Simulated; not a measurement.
# Calculated records

λ, α²F and ρ(T) of AlPtW in the AlB2 type. Symmetry: P-6m2, No. 187, hexagonal system. Conventional cell: a = 4.381 Å, b = 4.381 Å, c = 2.762 Å, α = 90.00°, β = 90.00°, γ = 120.00°. Nearest to W lie 2 W at 2.76 Å and 6 Pt at 2.88 Å and 6 Al at 2.88 Å. Nearest to Al lie 3 Pt at 2.53 Å and 2 Al at 2.76 Å and 6 W at 2.88 Å. Pt has 3 Al at 2.53 Å and 2 Pt at 2.76 Å and 6 W at 2.88 Å nearest. Farther neighbours are not listed. The calculation used DFT PBE, scalar-relativistic, plane waves, PAW; PAW set soft_1, with cutoff 420 eV, 9×9×9 k-mesh, Methfessel-Paxton occupations, smearing width 0.2 eV, 12×12×16 scattering mesh, 3×3×3 q-mesh, PAW set soft 1 in one of its runs. The run is PBE, q 3×3×3, k 9×9×9, scattering 12×12×16. The coupling constant λ is 0.601. The log mean phonon energy ħω_log is 12.2 meV, the states at the Fermi level are 1.24 states/eV/spin/cell and the resistivity at 300 K is 36.5, 36.5, 25.1 μΩ cm (xx, yy, zz). The Drude plasma energy is 4.69, 4.69, 5.26 eV (xx, yy, zz). The resistivity times mean free path is 10.4, 10.4, 7.52 × 10⁻¹⁶ Ω m² (xx, yy, zz), the change between its two finest scattering meshes is λ 7 %, resistivity at 300 K 61 % and the time of that run is 9.6 min. It took 9 runs, 26 min in all on 4 threads of AMD EPYC 9R14 (Zen 4), shared host (the runs of this entry). On the last rung that gave a resistivity at the base settings (q 3×3×3, k 9×9×9, scattering 12×12×16), AlPtW in the AlB2 type has λ = 0.60 and a phonon-limited resistivity of 32.7 μΩ cm at 300 K. The structure was built from a prototype and need not be the compound's stable phase. The resistivity is not converged: the component that moves most changes by 61 % between the two finest meshes at 300 K. No spin–orbit coupling, which matters for Pt and W. The structure is a hand-built model. In the run quoted no mode is imaginary at the wavevectors of the 3×3×3 mesh; wavevectors off that mesh are interpolated. Only scattering by harmonic phonons counts; impurities, grain boundaries and thermal expansion are left out. The structure was built by hand as an ordered model, and its stability against other phases was not tested.

```
W Al Pt
1.0
     4.38053    0.00000    0.00000
    -2.19026    3.79365    0.00000
     0.00000    0.00000    2.76176
W Al Pt
1 1 1
Direct
  0.00000 0.00000 0.00000
  0.33333 0.66667 0.50000
  0.66667 0.33333 0.50000
```

[Logs are printed without paths, hosts, clocks, repeated set-up lines and the standing remarks that a program may print on its own settings, such as how far it seeks lower states.]

[Hosts, paths, dates, database ids (printed as entryN), source tags and the programs' standing remarks are cut or masked in the printed files.]
